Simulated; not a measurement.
# Br on Sc(0001): change of the work function, part 4 of 6

Aim: the work function of Sc(0001) at several coverages of Br (hcp site), and the dipole that each adsorbate carries.

Plane-wave DFT, PBEsol, built-in PAW (the session's first sound run).

So far, work function, upper face (eV): step 2 (the clean slab) 3.62; step 3 (37 atoms, coverage 0.111 ML, cell 3x3) 3.59; step 4 (17 atoms, coverage 0.25 ML, cell 2x2) 3.53.

## 5. Adsorbate added, k-mesh 5×5×1, coverage 0.5 ML

System of this step: Br/Sc(0001). The cell holds 18 atoms: 16 Sc and 2 Br. Its edges and angles: a = 6.620 Å, b = 6.620 Å, c = 27.994 Å, α = 90.0°, β = 90.0°, γ = 60.0°. Vacuum lies along c.

Another coverage, to see how the dipoles act on each other as their distance changes.

Contents of input.yaml:

```yaml
crystal:
  lattice:
    - [6.62, 0.0, 0.0]
    - [3.31, 5.733088173, 0.0]
    - [0.0, 0.0, 27.9939766283]
  atoms:
    - { symbol: Sc, position: [0.3333333333, 0.3333333333, 0.3214977322] }
    - { symbol: Sc, position: [0.0, 0.0, 0.4157347902] }
    - { symbol: Sc, position: [0.3333333333, 0.3333333333, 0.5065873967] }
    - { symbol: Sc, position: [0.0, 0.0, 0.5938179019] }
    - { symbol: Sc, position: [0.3333333333, 0.8333333333, 0.3214977322] }
    - { symbol: Sc, position: [0.0, 0.5, 0.4157347902] }
    - { symbol: Sc, position: [0.3333333333, 0.8333333333, 0.5065873967] }
    - { symbol: Sc, position: [0.0, 0.5, 0.5938179019] }
    - { symbol: Sc, position: [0.8333333333, 0.3333333333, 0.3214977322] }
    - { symbol: Sc, position: [0.5, 0.0, 0.4157347902] }
    - { symbol: Sc, position: [0.8333333333, 0.3333333333, 0.5065873967] }
    - { symbol: Sc, position: [0.5, 0.0, 0.5938179019] }
    - { symbol: Sc, position: [0.8333333333, 0.8333333333, 0.3214977322] }
    - { symbol: Sc, position: [0.5, 0.5, 0.4157347902] }
    - { symbol: Sc, position: [0.8333333333, 0.8333333333, 0.5065873967] }
    - { symbol: Sc, position: [0.5, 0.5, 0.5938179019] }
    - { symbol: Br, position: [0.3333333333, 0.3333333333, 0.6785022678] }
    - { symbol: Br, position: [0.8333333333, 0.3333333333, 0.6785022678] }
kpoints:
  mp_grid: { grid: [5, 5, 1] }
hamiltonian:
  xc: pbesol
scf:
  occupations: { method: fermi_dirac, width: 0.1 }
  convergence: { dr2_threshold: 1.0e-08 }
efield:
  axis: 3
  dipole_correction: true
  ramp_position: 0.97
  ramp_width: 0.06
relax:
  f_tol: 0.02
  max_steps: 60
  constraints: [{ sites: [0, 1, 4, 5, 8, 9, 12, 13] }]
output:
  bader: true
  dos: { projected: true, e_range: [-8, 4] }
  write_potential: true
  write_density: true
  volumetric_format: npy
```

Run with:

```sh
$ dft run input.yaml --threads 8 --pin off --max-ram 12288MiB --backend cpu --events-out ev --progress --plain --runs-dir out
```

Numbers of over 12 decimals in the logs are rounded to 6 here.

The log of the run:

```text
[...]
Crystal: 18 atoms, lattice volume = 1062.457 Å³
Basis set: ecut = 420 eV, 20733 PW (Γ), exchange–correlation on 90×90×384 points (8 copies of the dense FFT grid, shifted against one another)
Bands: 114, of which v1, the nominal top of the filled ones, is band 95 counted from 1 (94 counted from 0)
Symmetry: 4 space group operations
[...]
7     Sc      0.5175     0.0000     0.4689
[...]
14     Sc      0.3588     0.0000     0.1304
    15     Sc      0.5176     0.0000     0.4690
    16     Br     -0.7669     0.0001    -0.7670
    17     Br     -0.7669     0.0001    -0.7670
  maxima off the nuclei: 10, with 1.5727 electrons
[...]
charge, to which what the maxima have on the atom's side is counted
  estimated error of the sums over rays = 8.4e-4 e
[key lines of the parts left out:]
SCF converged after 9 iterations
Free energy (F): -39255.209502 eV
Fermi energy:    1.706030 eV
Dipole field:    D = 0.000775 V/Å  (p = 0.004551 e·Å, saw-weighted, corrected)
Work function:   Φ+ = 3.6804 eV   Φ− = 3.7022 eV
```

The job ended after 86 s (8 threads of Arm Neoverse V2, shared host; peak memory 4.7 GiB; 11 min of CPU time).

The steps of the relaxation:

| step | energy less that of the first step (eV) | largest force component (eV/Å) |
| --- | --- | --- |
| 1 | 0.0000 | 1.6238 |
| 2 | -0.6938 | 0.6242 |
| 3 | -0.7618 | 0.3014 |
| 4 | -0.7805 | 0.0157 |

The run keeps the 4 symmetry operations that it works with, so distortions that break them were not tested.

The atoms that moved most (Å):

| atom | dx | dy | dz | length |
| --- | --- | --- | --- | --- |
| Br18 | 0.000 | -0.050 | -0.338 | 0.342 |
| Br17 | 0.000 | -0.050 | -0.338 | 0.342 |
| Sc8 | 0.000 | -0.028 | 0.082 | 0.087 |
| Sc16 | 0.000 | -0.028 | 0.082 | 0.087 |
| Sc4 | 0.000 | 0.046 | -0.004 | 0.047 |
| Sc12 | 0.000 | 0.046 | -0.004 | 0.047 |
| Sc7 | 0.000 | 0.001 | 0.026 | 0.026 |
| Sc15 | 0.000 | 0.001 | 0.026 | 0.026 |

The relaxed structure:

```xyz
18
Lattice="6.6200 0.0000 0.0000 3.3100 5.7331 0.0000 0.0000 0.0000 27.9940" Properties=species:S:1:pos:R:3
Sc    3.3100    1.9110    9.0000
Sc    0.0000    0.0000   11.6381
Sc    3.3100    1.9133   14.1779
Sc    0.0000    0.0465   16.6196
Sc    4.9650    4.7776    9.0000
Sc    1.6550    2.8665   11.6381
Sc    4.9650    4.7787   14.2072
Sc    1.6550    2.8385   16.7056
Sc    6.6200    1.9110    9.0000
Sc    3.3100    0.0000   11.6381
Sc    6.6200    1.9133   14.1779
Sc    3.3100    0.0465   16.6196
Sc    8.2750    4.7776    9.0000
Sc    4.9650    2.8665   11.6381
Sc    8.2750    4.7787   14.2072
Sc    4.9650    2.8385   16.7056
Br    3.3100    1.8608   18.6561
Br    6.6200    1.8608   18.6561
```

The density of states has structure finer than the step of the table below, so its rows give means over 0.25 eV, whole bins alone (the curve runs from -8 to 0.72 eV). Peaks (eV: height): -0.810: 33.8, -0.480: 45.0, -0.120: 92.3, -0.030: 56.7, 0.270: 64.0, 0.360: 64.2, 0.450: 53.8.

Table of density of states by energy, zero at the Fermi level; means over each step:

energy (eV), density of states (states/eV a cell) and a bar:
```
    -6.50        0.0 
    -6.25        1.7 #
    -6.00        2.2 ##
    -5.75        1.9 #
    -5.50        6.6 #####
    -5.25       10.5 ########
    -5.00        8.5 ######
    -4.75        6.2 #####
    -4.50        5.8 ####
    -4.25        3.4 ###
    -4.00        1.9 #
    -3.75        3.7 ###
    -3.50        4.0 ###
    -3.25        7.2 #####
    -3.00        2.7 ##
    -2.75        3.6 ###
    -2.50        9.7 #######
    -2.25        4.7 ###
    -2.00        4.7 ###
    -1.75       14.3 ###########
    -1.50        9.3 #######
    -1.25       14.2 ###########
    -1.00       15.5 ############
    -0.75       22.2 #################
    -0.50       22.4 #################
    -0.25       26.3 ####################
     0.00       40.2 ##############################
     0.25       35.7 ###########################
     0.50       27.5 ####################
```

The relaxation took 4 steps and lowered the energy by 0.78 eV; the largest force on the free atoms ends at 0.016 eV/Å.

The covered face has 3.68 eV, +0.06 eV against the clean one; the bare back face has moved by +0.00 eV, a measure of how thin the slab is.

## 6. The covered slab, k-mesh 10×10×1, coverage 1 ML

System of this step: Br/Sc(0001). The cell holds 5 atoms: 4 Sc and 1 Br. Its edges and angles: a = 3.310 Å, b = 3.310 Å, c = 27.994 Å, α = 90.0°, β = 90.0°, γ = 60.0°. Vacuum lies along c.

Another coverage, to see how the dipoles act on each other as their distance changes.

input.yaml, the sections that differ from step 5:

```yaml
crystal:
  lattice:
    - [3.31, 0.0, 0.0]
    - [1.655, 2.8665440865, 0.0]
    - [0.0, 0.0, 27.9939766283]
  atoms:
    - { symbol: Sc, position: [0.6666666667, 0.6666666667, 0.3214977322] }
    - { symbol: Sc, position: [0.0, 0.0, 0.4157347902] }
    - { symbol: Sc, position: [0.6666666667, 0.6666666667, 0.5065873967] }
    - { symbol: Sc, position: [0.0, 0.0, 0.5938179019] }
    - { symbol: Br, position: [0.6666666667, 0.6666666667, 0.6785022678] }
kpoints:
  mp_grid: { grid: [10, 10, 1] }
relax:
  f_tol: 0.02
  max_steps: 60
  constraints: [{ sites: [0, 1] }]
output:
  bader: true
  write_potential: true
  write_density: true
  volumetric_format: npy
# hamiltonian, scf, efield: as in step 5
```

The log of the run:

```text
[...]
Crystal: 5 atoms, lattice volume = 265.614 Å³
Basis set: ecut = 420 eV, 5253 PW (Γ), exchange–correlation on 48×48×384 points (8 copies of the dense FFT grid, shifted against one another)
Bands: 31, of which v1, the nominal top of the filled ones, is band 26 counted from 1 (25 counted from 0)
Symmetry: 6 space group operations
[...]
0     Sc     -0.0952     0.0000    -0.1274
     1     Sc      0.2586     0.0000     0.1231
     2     Sc      0.1746     0.0000     0.0242
     3     Sc      0.6964     0.0002     0.6661
     4     Br     -0.6860     0.0002    -0.6860
  maxima off the nuclei: 2, with 0.3484 electrons
[...]
charge, to which what the maxima have on the atom's side is counted
  estimated error of the sums over rays = 5.9e-4 e
[key lines of the parts left out:]
SCF converged after 7 iterations
Free energy (F): -11183.363799 eV
Fermi energy:    1.900294 eV
Dipole field:    D = -0.024717 V/Å  (p = -0.036282 e·Å, saw-weighted, corrected)
Work function:   Φ+ = 4.3946 eV   Φ− = 3.7027 eV
```

The job ended after 9.1 s (8 threads; peak memory 0.79 GiB).

Relaxation path:

```csv
step,energy less that of the first step (eV),largest force component (eV/Å)
1,0.0000,2.3594
2,-0.6705,0.8820
3,-0.7044,0.7090
4,-0.7323,0.0240
5,-0.7324,0.0031
```

The run keeps the 6 symmetry operations that it works with, so distortions that break them were not tested.

The atoms that moved most (Å):

| atom | dx | dy | dz | length |
| --- | --- | --- | --- | --- |
| Br5 | 0.000 | 0.000 | -0.388 | 0.388 |
| Sc4 | 0.000 | 0.000 | 0.117 | 0.117 |
| Sc3 | 0.000 | 0.000 | -0.008 | 0.008 |

The relaxed structure:

```xyz
5
Lattice="3.3100 0.0000 0.0000 1.6550 2.8665 0.0000 0.0000 0.0000 27.9940" Properties=species:S:1:pos:R:3
Sc    3.3100    1.9110    9.0000
Sc    0.0000    0.0000   11.6381
Sc    3.3100    1.9110   14.1733
Sc    0.0000    0.0000   16.7401
Br    3.3100    1.9110   18.6058
```

Running mean over 2.638 Å of the planar mean; the ramp of the sawtooth is left out. The electron's electrostatic potential energy less the Fermi level by z:

```
z (Å)  electron's electrostatic potential energy less the Fermi level (eV)
    4                                                                 3.70
    5                                                                 3.67
    6                                                                 3.45
    7                                                                 1.96
    8                                                                -3.44
    9                                                                -5.50
   10                                                                -5.19
   11                                                                -5.07
   12                                                                -5.26
   13                                                                -5.70
   14                                                                -5.16
   15                                                                -5.30
   16                                                                -5.47
   17                                                                -7.26
   18                                                                -8.87
   19                                                                -4.64
   20                                                                0.491
   21                                                                 4.18
   22                                                                 4.38
   23                                                                 4.39
   24                                                                 4.39
```

The relaxation took 5 steps and lowered the energy by 0.73 eV; the largest force on the free atoms ends at 0.0031 eV/Å.

The covered face has 4.39 eV, +0.78 eV against the clean one; the bare back face has moved by +0.00 eV, a measure of how thin the slab is.

## 7. Work function against coverage

This step: plane-wave DFT, PBEsol, built-in PAW; work function against coverage.

The runs are now put side by side.

Numbers from this step:

- work function of the clean face: 3.619 eV
- largest change of the work function: 0.7760 eV

Work function of the covered face against coverage:

```
coverage (adsorbates/nm²)  work function of the covered face (eV)
                     0.00                                    3.62
                     1.17                                    3.59
                     2.63                                    3.53
                     5.27                                    3.68
                    10.54                                    4.39
```

The dipole per adsorbate comes from the change of the cell's dipole. Coverage, by row:

| coverage (1/nm²) | coverage (ML) | work function (eV) | change (eV) | dipole per adsorbate, positive end outwards (debye) | mean height of the added atoms over the highest substrate atom (Å) |
| --- | --- | --- | --- | --- | --- |
| 1.171 | 0.1111 | 3.589 | -0.02935 | 0.065 | 2.033 |
| 2.635 | 0.25 | 3.526 | -0.09213 | 0.094 | 2.006 |
| 5.27 | 0.5 | 3.68 | 0.06183 | -0.03 | 1.951 |
| 10.54 | 1 | 4.395 | 0.776 | -0.195 | 1.866 |

## 8. The slab at 0.25 ML, atoms frozen

This step: plane-wave DFT, PBEsol, built-in PAW.

System of this step: Br/Sc(0001). The cell holds 17 atoms: 16 Sc and 1 Br. Cell: a = 6.620 Å, b = 6.620 Å, c = 27.994 Å, α = 90.0°, β = 90.0°, γ = 60.0°. Vacuum lies along c.

To see where the charge goes, the covered slab, the bare substrate and the adsorbate layer are each run at the same frozen positions and on the same grid.

Contents of input.yaml:

```yaml
crystal:
  lattice:
    - [6.62, 0.0, 0.0]
    - [3.31, 5.733088173, 0.0]
    - [0.0, 0.0, 27.9939766283]
  atoms:
    - { symbol: Sc, position: [0.3333333333, 0.3333333333, 0.3214977322] }
    - { symbol: Sc, position: [0.0, 0.0, 0.4157347902] }
    - { symbol: Sc, position: [0.3333333333, 0.3333333333, 0.5069137385] }
    - { symbol: Sc, position: [0.0, 0.0, 0.5910260242] }
    - { symbol: Sc, position: [0.3333333333, 0.8333333333, 0.3214977322] }
    - { symbol: Sc, position: [0.0, 0.5, 0.4157347902] }
    - { symbol: Sc, position: [0.3354741193, 0.8322629404, 0.5069965102] }
    - { symbol: Sc, position: [0.0012105021, 0.4993947489, 0.5957691357] }
    - { symbol: Sc, position: [0.8333333333, 0.3333333333, 0.3214977322] }
    - { symbol: Sc, position: [0.5, 0.0, 0.4157347902] }
    - { symbol: Sc, position: [0.8322629404, 0.3354741193, 0.5069965102] }
    - { symbol: Sc, position: [0.4993947489, 0.0012105021, 0.5957691357] }
    - { symbol: Sc, position: [0.8333333333, 0.8333333333, 0.3214977322] }
    - { symbol: Sc, position: [0.5, 0.5, 0.4157347902] }
    - { symbol: Sc, position: [0.8322629404, 0.8322629404, 0.5069965102] }
    - { symbol: Sc, position: [0.4993947489, 0.4993947489, 0.5957691357] }
    - { symbol: Br, position: [0.3333333333, 0.3333333333, 0.667421643] }
kpoints:
  mp_grid: { grid: [5, 5, 1] }
hamiltonian:
  xc: pbesol
scf:
  occupations: { method: fermi_dirac, width: 0.1 }
  convergence: { dr2_threshold: 1.0e-08 }
efield:
  axis: 3
  dipole_correction: true
  ramp_position: 0.97
  ramp_width: 0.06
output:
  write_potential: true
  write_density: true
  volumetric_format: npy
```

The log of the run:

```text
[...]
Crystal: 17 atoms, lattice volume = 1062.457 Å³
Basis set: ecut = 420 eV, 20733 PW (Γ)
Bands: 110, of which v1, the nominal top of the filled ones, is band 92 counted from 1 (91 counted from 0)
Symmetry: 6 space group operations
[...]
k-points: 5 of 25 (time reversal used)
[...]
SCF iter   1: F=—  HF=-36515.793611 eV  |F-HF|=—  |Δ(HF+E_count)|=         —  Δρ=5.30e-3  dr2=6.82e0  ethr=1.77e-3  p=0.061 e·Å  D=1.04e-2 V/Å  ΔV_dip=-0.29 eV  dr2_dipole=1.99e0  V_vac-E_F(+/−)=3.38/3.67 eV  ⟨swp⟩=11.6  Hψ=2940  notcnv=0
[...]
SCF iter  10: F=-36515.667031 eV  HF=-36515.667031 eV  |F-HF|=3.06e-10  |Δ(HF+E_count)|=   1.34e-8  Δρ=3.57e-7  dr2=5.08e-9  ethr=5.46e-12  p=0.037 e·Å  D=6.26e-3 V/Å  ΔV_dip=-0.18 eV  dr2_dipole=1.57e-11  V_vac-E_F(+/−)=3.53/3.70 eV  ⟨swp⟩=8.2  Hψ=1338  notcnv=0
SCF 1 converged in 10 iterations: F = -36515.667031 eV  dr2 = 5.08e-9
[...]
SCF converged after 10 iterations
Free energy (F): -36515.667031 eV
[...]
Internal energy: -36514.466843 eV  (E = F + TS)
E sigma→0 (E₀):  -36515.066937 eV
Entropy (-TS):   -1.200188 eV (-70.599 meV/atom)
Fermi energy:    1.519445 eV
Dipole field:    D = 0.006260 V/Å  (p = 0.036758 e·Å, saw-weighted, corrected)
Work function:   Φ+ = 3.5264 eV   Φ− = 3.7016 eV
[...]
--- Band table (eV; the first three rows and the last of 5) ---
  k-point 0: bands = [... 88 lower, 1.2889, 1.2889, 1.3588, 1.3845, 1.3845, 1.6076, 1.7157, 2.0189, ... 14 higher]
  k-point 1: bands = [... 88 lower, 1.3560, 1.3656, 1.4072, 1.4136, 1.4449, 1.6156, 1.7233, 1.9190, ... 14 higher]
  k-point 2: bands = [... 88 lower, 1.3774, 1.4727, 1.5165, 1.5219, 1.5518, 1.6357, 1.6781, 1.7018, ... 14 higher]
  k-point 4: bands = [... 88 lower, 1.4006, 1.4307, 1.5094, 1.5253, 1.5865, 1.6431, 1.6816, 1.7408, ... 14 higher]
```

Elapsed: 11 s, on 8 threads; peak memory 2.8 GiB; 81 s of CPU time.

In the SCF lines HF is the Harris–Foulkes energy and dr2 the Hartree energy of the density residual, in eV; the loop may stop once dr2 is under the threshold and the program's other checks hold. Hψ counts applications of the Hamiltonian.

Numbers from this step:

| Quantity | Value |
| --- | --- |
| energy at zero smearing | -36515.0669 eV |
| work function, upper face | 3.526 eV |
| work function, lower face | 3.702 eV |
| dipole along the normal | 0.03676 e·Å |
| step between the vacuum levels | -0.1753 eV |

The work function of the upper face is 3.53 eV.

## 9. The substrate of the 0.25 ML cell alone

System of this step: Br/Sc(0001), substrate alone, atoms held. The cell holds 16 atoms: 16 Sc. Cell: a = 6.620 Å, b = 6.620 Å, c = 27.994 Å, α = 90.0°, β = 90.0°, γ = 60.0°. Vacuum lies along c.

The second part, atoms unmoved.

input.yaml: that of step 8 with these lines changed.

```diff
@@ -22,3 +22,2 @@
     - { symbol: Sc, position: [0.4993947489, 0.4993947489, 0.5957691357] }
-    - { symbol: Br, position: [0.3333333333, 0.3333333333, 0.667421643] }
 kpoints:
```

The log of the run:

```text
[...]
Crystal: 16 atoms, lattice volume = 1062.457 Å³
Basis set: ecut = 420 eV, 20733 PW (Γ)
Bands: 106, of which v1, the nominal top of the filled ones, is band 88 counted from 1 (87 counted from 0)
Symmetry: 6 space group operations
[...]
k-points: 5 of 25 (time reversal used)
[...]
SCF iter   1: F=—  HF=-33775.962081 eV  |F-HF|=—  |Δ(HF+E_count)|=         —  Δρ=4.43e-3  dr2=2.91e0  ethr=1.77e-3  p=0.011 e·Å  D=1.92e-3 V/Å  ΔV_dip=-0.05 eV  dr2_dipole=1.97e-1  V_vac-E_F(+/−)=3.57/3.63 eV  ⟨swp⟩=12.4  Hψ=2795  notcnv=0
[...]
SCF iter  10: F=-33775.868144 eV  HF=-33775.868144 eV  |F-HF|=9.31e-10  |Δ(HF+E_count)|=   2.67e-8  Δρ=3.01e-7  dr2=1.48e-9  ethr=5.68e-12  p=0.017 e·Å  D=2.87e-3 V/Å  ΔV_dip=-0.08 eV  dr2_dipole=5.95e-11  V_vac-E_F(+/−)=3.62/3.70 eV  ⟨swp⟩=20.0  Hψ=1494  notcnv=0
SCF 1 converged in 10 iterations: F = -33775.868144 eV  dr2 = 1.48e-9
[...]
SCF converged after 10 iterations
Free energy (F): -33775.868144 eV
[...]
Internal energy: -33774.607315 eV  (E = F + TS)
E sigma→0 (E₀):  -33775.237729 eV
Entropy (-TS):   -1.260829 eV (-78.802 meV/atom)
Fermi energy:    1.242126 eV
Dipole field:    D = 0.002875 V/Å  (p = 0.016879 e·Å, saw-weighted, corrected)
Work function:   Φ+ = 3.6195 eV   Φ− = 3.6999 eV
[...]
--- Band table (eV; the first three rows and the last of 5) ---
  k-point 0: bands = [... 84 lower, 1.0342, 1.0342, 1.0894, 1.0916, 1.0916, 1.3081, 1.3588, 1.7235, ... 14 higher]
  k-point 1: bands = [... 84 lower, 1.0640, 1.0746, 1.1220, 1.1283, 1.1679, 1.3214, 1.3952, 1.6161, ... 14 higher]
  k-point 2: bands = [... 84 lower, 1.0687, 1.1458, 1.2278, 1.2381, 1.2422, 1.3316, 1.3862, 1.3867, ... 14 higher]
  k-point 4: bands = [... 84 lower, 1.1125, 1.1227, 1.2026, 1.2193, 1.2415, 1.2773, 1.3813, 1.3985, ... 14 higher]
```

Elapsed: 11 s, on 8 threads; peak memory 2.7 GiB.

This step gave:

```
energy at zero smearing        : -33775.2377 eV
work function, upper face      : 3.619 eV
work function, lower face      : 3.700 eV
dipole along the normal        : 0.01688 e·Å
step between the vacuum levels : -0.08048 eV
```

The work function of the upper face is 3.62 eV.

(Part 4 of 6 ends here.)

[Logs are printed without paths, hosts, clocks, repeated set-up lines and the standing remarks that a program may print on its own settings, such as how far it seeks lower states.]

[Hosts, paths, dates, database ids (printed as entryN), source tags and the programs' standing remarks are cut or masked in the printed files.]

[Maps of the electrostatic potential energy from the program leave out the sawtooth potential of an applied field or a dipole correction, so their vacuum need not be flat; planar profiles and work functions include it.]

[The density of states shown here was stored with 400 of the rows of the run's finer table, so its peaks can read low, often by over a quarter, or be missed, and its means over a window can be off by a tenth or more.]
